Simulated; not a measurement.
**Simulated STM of V(100)-(3x1)-Br, top site**

What would an STM show on V(100)-(3x1)-Br, top site at several biases?

Method: plane-wave DFT, PBE, built-in PAW, in the first sound run; inputs show where later runs differ.

### 1. Starting point

The cell holds 16 atoms: 15 V and 1 Br. Its edges and angles: a = 9.060 Å, b = 3.020 Å, c = 25.824 Å, α = 90.0°, β = 90.0°, γ = 90.0°. Vacuum lies along c.

### 2. Relaxation

The structure is relaxed first, because levels and dipoles at a surface follow the positions of the outer atoms.

File input.yaml:

```yaml
crystal:
  lattice:
    - [9.06, 0.0, 0.0]
    - [0.0, 3.02, 0.0]
    - [0.0, 0.0, 25.8240646544]
  atoms:
    - { symbol: V, position: [0.0, 0.0, 0.3291503531] }
    - { symbol: V, position: [0.33333333, 0.0, 0.3291503531] }
    - { symbol: V, position: [0.66666667, 0.0, 0.3291503531] }
    - { symbol: V, position: [0.16666667, 0.5, 0.3876229453] }
    - { symbol: V, position: [0.5, 0.5, 0.3876229453] }
    - { symbol: V, position: [0.83333333, 0.5, 0.3876229453] }
    - { symbol: V, position: [0.0, 0.0, 0.4460955374] }
    - { symbol: V, position: [0.33333333, 0.0, 0.4460955374] }
    - { symbol: V, position: [0.66666667, 0.0, 0.4460955374] }
    - { symbol: V, position: [0.16666667, 0.5, 0.5045681295] }
    - { symbol: V, position: [0.5, 0.5, 0.5045681295] }
    - { symbol: V, position: [0.83333333, 0.5, 0.5045681295] }
    - { symbol: V, position: [0.0, 0.0, 0.5630407217] }
    - { symbol: V, position: [0.33333333, 0.0, 0.5630407217] }
    - { symbol: V, position: [0.66666667, 0.0, 0.5630407217] }
    - { symbol: Br, position: [0.0, 0.0, 0.6708496469] }
kpoints:
  mp_grid: { grid: [3, 9, 1] }
hamiltonian:
  xc: pbe
scf:
  occupations: { method: fermi_dirac, width: 0.1 }
  convergence: { dr2_threshold: 1.0e-08 }
efield:
  axis: 3
  dipole_correction: true
  ramp_position: 0.97
  ramp_width: 0.06
relax:
  f_tol: 0.015
  max_steps: 90
  constraints: [{ sites: [0, 1, 2, 3, 4, 5] }]
output:
  write_potential: true
  write_density: true
  volumetric_format: npy
```

Launch:

```sh
$ dft run input.yaml --threads 4 --pin off --max-ram 6144MiB --backend cpu --events-out ev --progress --plain --runs-dir out
```

Numbers of over 12 decimals in the logs are rounded to 6 here.

What it wrote:

```text
Engine: dft, x86_64-unknown-linux-gnu
Pseudopotentials: kind: paw
Pseudopotential: V, paw, valence charge 13, recommended cutoff 420 eV (normal), V.paw
Pseudopotential: Br, paw, valence charge 7, recommended cutoff 420 eV (normal), Br.paw
Functional definition: PBE
  parameter kappa = 0.804
  parameter beta = 0.066725
  exchange = pbe_x(kappa = kappa, mu = beta*pi^2/3)
  correlation = pbe_c(beta = beta)
Crystal: 16 atoms, lattice volume = 706.577 Å³
Basis set: ecut = 420 eV, 13699 PW (Γ), exchange–correlation on 128×48×360 points (8 copies of the dense FFT grid, shifted against one another)
Bands: 122, of which v1, the nominal top of the filled ones, is band 101 counted from 1 (100 counted from 0)
Symmetry: 4 space group operations
Space group: Pmm2 (ITA 25), of the structure as read, at distance tolerance 8.9e-5 Å
k-points: 10 of 27
Non-local potential: V, projectors of the file, l = 0: 3, l = 1: 2, l = 2: 3, l = 3: 1
Non-local potential: Br, projectors of the file, l = 0: 2, l = 1: 2, l = 2: 2
PAW form: soft (Blöchl's): semilocal exchange-correlation on the pseudo side does not see the compensation charge
PAW one-centre angular grid: V, 590 points (default); XC on 64 Gauss nodes
PAW one-centre angular grid: Br, 110 points (default); XC on 64 Gauss nodes
Initial density: superposition of atomic densities (neutral atoms: chi_scale 0, normalization atom), corrected by the library's trained network
Initial wavefunctions: pseudopotential atomic-orbital guess
Functional: x = pbe(κ = 0.804, μ = 0.219515), c = pbe(β = 0.066725)
SCF iter   1: F=—  HF=-46462.046659 eV  |F-HF|=—  |Δ(HF+E_count)|=         —  Δρ=8.31e-3  dr2=1.30e0  ethr=1.77e-3  p=-0.164 e·Å  D=-4.21e-2 V/Å  ΔV_dip=1.09 eV  dr2_dipole=1.21e-2  V_vac-E_F(+/−)=4.97/3.88 eV  ⟨swp⟩=10.1  Hψ=5508  notcnv=0
efield: sawtooth ramp at fractional position 0.9700 (set: `efield.ramp_position`, or a place that a band, a saddle search or an elastic batch's reference lends), width 0.0600; the density the first Hamiltonian is built on has a dipole p = -0.164 e·Å; the dipole correction subtracts the counter field D = -4.21e-2 V/Å, which shifts the + side's vacuum level by +1.09 eV against the − side's; the planar-averaged density in the ramp window peaks in size at 4.1e-5 e/Å³
preconditioner: auto → LDOS  [metal: Δε(μ)=0.006 eV  Ē_g=2.868 eV  σ=0.100 eV  W_gap=0.01  n_scr=122 (ndim 8)  ℏωp=12.6 eV  f_vac=0.587  D(μ)=23.82/eV (n_scr^D=172)  β→1.0]
SCF iter   2: F=—  HF=-46461.991245 eV  |F-HF|=—  |Δ(HF+E_count)|=   5.54e-2  Δρ=4.82e-3  dr2=2.40e-1  ethr=6.44e-4  p=-0.206 e·Å  D=-5.27e-2 V/Å  ΔV_dip=1.36 eV  dr2_dipole=2.52e-3  V_vac-E_F(+/−)=5.15/3.79 eV  ⟨swp⟩=2.3  Hψ=2019  notcnv=0
SCF iter   3: F=—  HF=-46461.974861 eV  |F-HF|=—  |Δ(HF+E_count)|=   1.64e-2  Δρ=2.11e-3  dr2=4.83e-2  ethr=1.19e-4  p=-0.196 e·Å  D=-5.01e-2 V/Å  ΔV_dip=1.29 eV  dr2_dipole=3.03e-6  V_vac-E_F(+/−)=5.10/3.81 eV  ⟨swp⟩=3.0  Hψ=2017  notcnv=0
SCF iter   4: F=—  HF=-46461.970847 eV  |F-HF|=—  |Δ(HF+E_count)|=   4.01e-3  Δρ=3.33e-4  dr2=1.60e-3  ethr=2.39e-5  p=-0.200 e·Å  D=-5.11e-2 V/Å  ΔV_dip=1.32 eV  dr2_dipole=2.18e-4  V_vac-E_F(+/−)=5.14/3.82 eV  ⟨swp⟩=2.5  Hψ=1674  notcnv=0
SCF iter   5: F=—  HF=-46461.970808 eV  |F-HF|=—  |Δ(HF+E_count)|=   3.88e-5  Δρ=9.16e-5  dr2=1.56e-4  ethr=7.92e-7  p=-0.198 e·Å  D=-5.07e-2 V/Å  ΔV_dip=1.31 eV  dr2_dipole=5.93e-5  V_vac-E_F(+/−)=5.13/3.82 eV  ⟨swp⟩=2.8  Hψ=1981  notcnv=0
SCF iter   6: F=—  HF=-46461.970851 eV  |F-HF|=—  |Δ(HF+E_count)|=   4.33e-5  Δρ=8.03e-5  dr2=6.95e-5  ethr=7.74e-8  p=-0.196 e·Å  D=-5.03e-2 V/Å  ΔV_dip=1.30 eV  dr2_dipole=8.93e-6  V_vac-E_F(+/−)=5.13/3.83 eV  ⟨swp⟩=2.7  Hψ=1888  notcnv=0
SCF iter   7: F=—  HF=-46461.970828 eV  |F-HF|=—  |Δ(HF+E_count)|=   2.32e-5  Δρ=3.05e-5  dr2=1.29e-5  ethr=3.44e-8  p=-0.195 e·Å  D=-5.00e-2 V/Å  ΔV_dip=1.29 eV  dr2_dipole=1.43e-8  V_vac-E_F(+/−)=5.13/3.84 eV  ⟨swp⟩=2.4  Hψ=1663  notcnv=0
SCF iter   8: F=—  HF=-46461.971100 eV  |F-HF|=—  |Δ(HF+E_count)|=   2.72e-4  Δρ=1.00e-5  dr2=1.89e-6  ethr=6.39e-9  p=-0.195 e·Å  D=-4.99e-2 V/Å  ΔV_dip=1.29 eV  dr2_dipole=8.84e-9  V_vac-E_F(+/−)=5.13/3.84 eV  ⟨swp⟩=2.3  Hψ=1683  notcnv=0
SCF iter   9: F=—  HF=-46461.971101 eV  |F-HF|=—  |Δ(HF+E_count)|=   1.01e-6  Δρ=5.45e-6  dr2=3.61e-7  ethr=9.35e-10  p=-0.194 e·Å  D=-4.98e-2 V/Å  ΔV_dip=1.29 eV  dr2_dipole=3.16e-9  V_vac-E_F(+/−)=5.13/3.85 eV  ⟨swp⟩=2.6  Hψ=1733  notcnv=0
SCF iter  10: F=—  HF=-46461.971101 eV  |F-HF|=—  |Δ(HF+E_count)|=   7.26e-8  Δρ=2.37e-6  dr2=5.16e-8  ethr=1.79e-10  p=-0.194 e·Å  D=-4.98e-2 V/Å  ΔV_dip=1.29 eV  dr2_dipole=1.52e-12  V_vac-E_F(+/−)=5.13/3.85 eV  ⟨swp⟩=2.3  Hψ=1720  notcnv=0
SCF iter  11: F=-46461.971101 eV  HF=-46461.971101 eV  |F-HF|=8.64e-9  |Δ(HF+E_count)|=   2.15e-8  Δρ=5.62e-7  dr2=3.76e-9  ethr=4.95e-12  p=-0.194 e·Å  D=-4.98e-2 V/Å  ΔV_dip=1.29 eV  dr2_dipole=1.52e-11  V_vac-E_F(+/−)=5.13/3.85 eV  ⟨swp⟩=11.1  Hψ=8826  notcnv=0
SCF 1 converged in 11 iterations: F = -46461.971101 eV  dr2 = 3.76e-9
  greatest PAW one-centre occupation: 1.000 electrons in one spin orbital (limit 2), on the V atom at site 11 (counted from 0), in its partial waves of l = 0
relax step   1: F+E_penalty+E_count = -46461.97110141 eV  Δ(F+E_penalty+E_count) = +0.000e0 eV  max|allowed force component| = 1.343e0 eV/Å  Δτ_max = 0.0000 Å  (11 SCF iters, accepted)
Initial density: handed on by an earlier stage of this run
Initial wavefunctions: those handed on with the density
iter 1 solved again at ethr=2.08e-3 eV; its pass at ethr=3.10e-3 eV (dr2=4.19e0 eV) is discarded
SCF iter   1: F=—  HF=-46462.656241 eV  |F-HF|=—  |Δ(HF+E_count)|=         —  Δρ=1.24e-2  dr2=4.60e0  ethr=2.08e-3  p=-0.194 e·Å  D=-4.98e-2 V/Å  ΔV_dip=1.29 eV  dr2_dipole=4.41e-1  V_vac-E_F(+/−)=5.17/3.89 eV  ⟨swp⟩=1.9  Hψ=4350  notcnv=0
efield: sawtooth ramp at fractional position 0.9700 (set: `efield.ramp_position`, or a place that a band, a saddle search or an elastic batch's reference lends), width 0.0600; the density the first Hamiltonian is built on has a dipole p = -0.194 e·Å; the dipole correction subtracts the counter field D = -4.98e-2 V/Å, which shifts the + side's vacuum level by +1.29 eV against the − side's; the planar-averaged density in the ramp window peaks in size at 5.1e-6 e/Å³
preconditioner: auto → LDOS  [metal: Δε(μ)=0.005 eV  Ē_g=2.905 eV  σ=0.100 eV  W_gap=0.01  n_scr=122 (ndim 8)  ℏωp=12.6 eV  f_vac=0.593  D(μ)=22.76/eV (n_scr^D=170)  β→1.0]
[...]
SCF 3 converged in 10 iterations: F = -46462.741346 eV  dr2 = 5.52e-9
relax step   3: F+E_penalty+E_count = -46462.74134609 eV  Δ(F+E_penalty+E_count) = -2.477e-1 eV  max|allowed force component| = 3.203e-1 eV/Å  Δτ_max = 0.1949 Å  (10 SCF iters, accepted)
[...]
relax step   4: F+E_penalty+E_count = -46462.75254982 eV  Δ(F+E_penalty+E_count) = -1.120e-2 eV  max|allowed force component| = 2.591e-1 eV/Å  Δτ_max = 0.1949 Å  (11 SCF iters, accepted)
[...]
relax step   5: F+E_penalty+E_count = -46462.79322081 eV  Δ(F+E_penalty+E_count) = -4.067e-2 eV  max|allowed force component| = 4.728e-2 eV/Å  Δτ_max = 0.0817 Å  (11 SCF iters, accepted)
[...]
relax step   6: F+E_penalty+E_count = -46462.79372649 eV  Δ(F+E_penalty+E_count) = -5.057e-4 eV  max|allowed force component| = 2.084e-2 eV/Å  Δτ_max = 0.0164 Å  (8 SCF iters, accepted)
SCF iter   1: F=—  HF=-46462.793686 eV  |F-HF|=—  |Δ(HF+E_count)|=         —  Δρ=3.99e-4  dr2=4.37e-3  ethr=7.78e-6  p=-0.109 e·Å  D=-2.80e-2 V/Å  ΔV_dip=0.72 eV  dr2_dipole=2.52e-4  V_vac-E_F(+/−)=4.56/3.84 eV  ⟨swp⟩=2.0  Hψ=1893  notcnv=0
efield: sawtooth ramp at fractional position 0.9700 (set: `efield.ramp_position`, or a place that a band, a saddle search or an elastic batch's reference lends), width 0.0600; the density the first Hamiltonian is built on has a dipole p = -0.109 e·Å; the dipole correction subtracts the counter field D = -2.80e-2 V/Å, which shifts the + side's vacuum level by +0.72 eV against the − side's; the planar-averaged density in the ramp window peaks in size at 5.9e-6 e/Å³
preconditioner: auto → LDOS  [metal: Δε(μ)=0.007 eV  Ē_g=3.010 eV  σ=0.100 eV  W_gap=0.02  n_scr=122 (ndim 8)  ℏωp=12.6 eV  f_vac=0.601  D(μ)=21.02/eV (n_scr^D=150)  β→1.0]
SCF iter   2: F=—  HF=-46462.793539 eV  |F-HF|=—  |Δ(HF+E_count)|=   1.47e-4  Δρ=1.93e-4  dr2=6.13e-4  ethr=2.16e-6  p=-0.109 e·Å  D=-2.80e-2 V/Å  ΔV_dip=0.72 eV  dr2_dipole=6.82e-6  V_vac-E_F(+/−)=4.56/3.84 eV  ⟨swp⟩=1.0  Hψ=1410  notcnv=0
SCF iter   3: F=—  HF=-46462.793533 eV  |F-HF|=—  |Δ(HF+E_count)|=   6.04e-6  Δρ=7.55e-5  dr2=7.43e-5  ethr=3.03e-7  p=-0.109 e·Å  D=-2.79e-2 V/Å  ΔV_dip=0.72 eV  dr2_dipole=3.17e-6  V_vac-E_F(+/−)=4.56/3.84 eV  ⟨swp⟩=2.0  Hψ=1618  notcnv=0
SCF iter   4: F=—  HF=-46462.793555 eV  |F-HF|=—  |Δ(HF+E_count)|=   2.21e-5  Δρ=1.80e-5  dr2=3.43e-6  ethr=3.68e-8  p=-0.109 e·Å  D=-2.79e-2 V/Å  ΔV_dip=0.72 eV  dr2_dipole=3.10e-9  V_vac-E_F(+/−)=4.56/3.84 eV  ⟨swp⟩=2.4  Hψ=1716  notcnv=0
SCF iter   5: F=—  HF=-46462.793821 eV  |F-HF|=—  |Δ(HF+E_count)|=   2.66e-4  Δρ=4.29e-6  dr2=1.87e-7  ethr=1.70e-9  p=-0.109 e·Å  D=-2.79e-2 V/Å  ΔV_dip=0.72 eV  dr2_dipole=1.56e-9  V_vac-E_F(+/−)=4.56/3.84 eV  ⟨swp⟩=3.0  Hψ=2027  notcnv=0
SCF iter   6: F=—  HF=-46462.793821 eV  |F-HF|=—  |Δ(HF+E_count)|=   1.87e-7  Δρ=1.94e-6  dr2=5.65e-8  ethr=9.25e-11  p=-0.109 e·Å  D=-2.79e-2 V/Å  ΔV_dip=0.72 eV  dr2_dipole=1.95e-9  V_vac-E_F(+/−)=4.56/3.84 eV  ⟨swp⟩=2.6  Hψ=1885  notcnv=0
SCF iter   7: F=-46462.793821 eV  HF=-46462.793821 eV  |F-HF|=1.12e-9  |Δ(HF+E_count)|=   5.80e-8  Δρ=9.05e-7  dr2=9.54e-9  ethr=4.95e-12  p=-0.109 e·Å  D=-2.79e-2 V/Å  ΔV_dip=0.72 eV  dr2_dipole=2.64e-10  V_vac-E_F(+/−)=4.56/3.84 eV  ⟨swp⟩=8.8  Hψ=9106  notcnv=0
SCF 7 converged in 7 iterations: F = -46462.793821 eV  dr2 = 9.54e-9
relax step   7: F+E_penalty+E_count = -46462.79382101 eV  Δ(F+E_penalty+E_count) = -9.451e-5 eV  max|allowed force component| = 2.011e-3 eV/Å  Δτ_max = 0.0031 Å  (7 SCF iters, accepted)
NSCF: frozen V_eff on 10 k-points
the band table was solved once a step of the walk had ended and its energy, with any forces and stress, was formed, with the checks that follow a solve (5512 applications of the Hamiltonian). They found nothing against the state; the energy, forces and stress were not computed again (output.eigenvalues in the input reference)
SCF converged after 7 iterations
Free energy (F): -46462.793821 eV
Harris-Foulkes:  -46462.793821 eV  (|F-HF|=1.12e-9)
Internal energy: -46462.085997 eV  (E = F + TS)
E sigma→0 (E₀):  -46462.439909 eV
Entropy (-TS):   -0.707824 eV (-44.239 meV/atom)
Fermi energy:    2.273387 eV
Dipole field:    D = -0.027895 V/Å  (p = -0.108926 e·Å, saw-weighted, corrected)
Work function:   Φ+ = 4.5619 eV   Φ− = 3.8415 eV
Levels:          The Fermi level and band energies are counted from a zero that moves with the ramp; work functions are not
--- Per-component energies (eV) ---
  E_band       = -5017.890258
  E_kinetic    = 5153.762123
  E_local      = -296159.285983  (includes V_loc(G=0)·N_el)
  E_nonlocal   = -602.706701
  E_hartree    = 146071.630940
  E_xc         = -2206.944469
  E_vxc        = -2564.694611  (∫ρ·V_xc dr)
  E_paw        = -18939.818471  (= ΣΔE_a)
  E_vpaw       = -2981.127548  (= ΣTr[D̂ρ^β])
  E_aug_tail   = 0.003999  (compensation charges beyond the density's cutoff)
  E_efield     = 0.001519  (sawtooth field / dipole correction)
  E_vefield    = -7.105083  (∫n·V_field dr)
  E_ewald      = 120221.271045
  E_smearing   = -0.707824  (= −TS)
  E_closure    = 0.000000  (closes the sum)
  Σ components = -46462.793821   (vs F -46462.793821, Δ=0.00e0)
--- Forces (eV/Å), atoms counted from 1 ---
  atom   1  V      0.00000000     0.00000000     1.14742380
  atom   2  V     -0.02477278     0.00000000     1.20064236
  atom   3  V      0.02477278     0.00000000     1.20064236
  atom   4  V     -0.00189871     0.00000000    -1.16991148
  atom   5  V      0.00000000     0.00000000    -1.20839651
  atom   6  V      0.00189871     0.00000000    -1.16991148
  atom   7  V      0.00000000     0.00000000     0.00162924
  atom   8  V      0.00201057     0.00000000    -0.00040115
  atom   9  V     -0.00201057     0.00000000    -0.00040115
  atom  10  V     -0.00172169     0.00000000     0.00020454
  atom  11  V      0.00000000     0.00000000     0.00072397
  atom  12  V      0.00172169     0.00000000     0.00020454
  atom  13  V      0.00000000     0.00000000     0.00144392
  atom  14  V      0.00070073     0.00000000    -0.00140699
  atom  15  V     -0.00070073     0.00000000    -0.00140699
  atom  16  Br     0.00000000     0.00000000    -0.00107425
  max |Σ_I F_I| component: 4.73e-6 eV/Å
--- Band table (eV; the first three rows and the last of 10) ---
  k-point 0: bands = [... 97 lower, 2.2872, 2.3361, 2.3754, 2.3871, 2.5319, 2.5335, 2.5922, 2.6663, ... 17 higher]
  k-point 1: bands = [... 97 lower, 2.1814, 2.1973, 2.2985, 2.3155, 2.4052, 2.4142, 2.4501, 2.6336, ... 17 higher]
  k-point 2: bands = [... 97 lower, 1.8434, 1.8883, 1.9055, 2.0101, 2.2909, 2.3465, 2.5314, 2.5736, ... 17 higher]
  k-point 9: bands = [... 97 lower, 1.9756, 2.0030, 2.0272, 2.1903, 2.3524, 2.4022, 2.5130, 2.6170, ... 17 higher]
--- Relaxed structure (7 steps of the walk, 7 accepted, 0 SCFs on fresh bases) ---
  F+E_penalty+E_count = -46462.79382101 eV   max|allowed force component| = 2.011e-3 eV/Å
  atoms:
    - { symbol: V, position: [0.0, 0.0, 0.3291503531] }
    - { symbol: V, position: [0.33333333, 0.0, 0.3291503531] }
    - { symbol: V, position: [0.66666667, 0.0, 0.3291503531] }
    - { symbol: V, position: [0.16666667, 0.500000, 0.3876229453] }
    - { symbol: V, position: [0.5, 0.500000, 0.3876229453] }
    - { symbol: V, position: [0.83333333, 0.500000, 0.3876229453] }
    - { symbol: V, position: [0.0, 0.0, 0.444510] }
    - { symbol: V, position: [0.333908, 0.0, 0.444231] }
    - { symbol: V, position: [0.666092, 0.0, 0.444231] }
    - { symbol: V, position: [0.165148, 0.500000, 0.503323] }
    - { symbol: V, position: [0.5, 0.500000, 0.503957] }
    - { symbol: V, position: [0.834852, 0.500000, 0.503323] }
    - { symbol: V, position: [0.0, 0.0, 0.561565] }
    - { symbol: V, position: [0.323035, 0.0, 0.551758] }
    - { symbol: V, position: [0.676965, 0.0, 0.551758] }
    - { symbol: Br, position: [0.0, 0.0, 0.652293] }
```

It took 90 s on 4 threads of Intel Xeon 6975P-C (Granite Rapids), shared host; peak memory 2.2 GiB; 5.8 min of CPU time.

This run has no spin polarisation, although V can carry a moment.

The steps of the relaxation:

```tsv
step	energy less that of the first step (eV)	largest force component (eV/Å)
1	0.0000	1.3427
2	-0.5226	1.0893
3	-0.7702	0.3203
4	-0.7814	0.2591
5	-0.8221	0.0473
6	-0.8226	0.0208
7	-0.8227	0.0020
```

Forces are held to the 4 operations that the run works with; a distortion that breaks them can't arise in this run.

The atoms that moved most (Å):

```tsv
atom	dx	dy	dz	length
Br16	0.000	0.000	-0.479	0.479
V14	-0.093	0.000	-0.291	0.306
V15	0.093	0.000	-0.291	0.306
V8	0.005	0.000	-0.048	0.048
V9	-0.005	0.000	-0.048	0.048
V7	0.000	0.000	-0.041	0.041
V13	0.000	0.000	-0.038	0.038
V10	-0.014	0.000	-0.032	0.035
```

Numbers from this step:

```yaml
energy_at_zero_smearing: -46462.4399 eV
work_function_upper_face: 4.562 eV
work_function_lower_face: 3.841 eV
dipole_along_the_normal: -0.1089 e·Å
step_between_the_vacuum_levels: 0.7204 eV
```

The relaxation took 7 steps and lowered the energy by 0.82 eV; the largest force on the free atoms ends at 0.0020 eV/Å.

The work function of the upper face is 4.56 eV.

(Part 1 of 3 ends here.)

[Logs are printed without paths, hosts, clocks, repeated set-up lines and the standing remarks that a program may print on its own settings, such as how far it seeks lower states.]

[Hosts, paths, dates, database ids (printed as entryN), source tags and the programs' standing remarks are cut or masked in the printed files.]
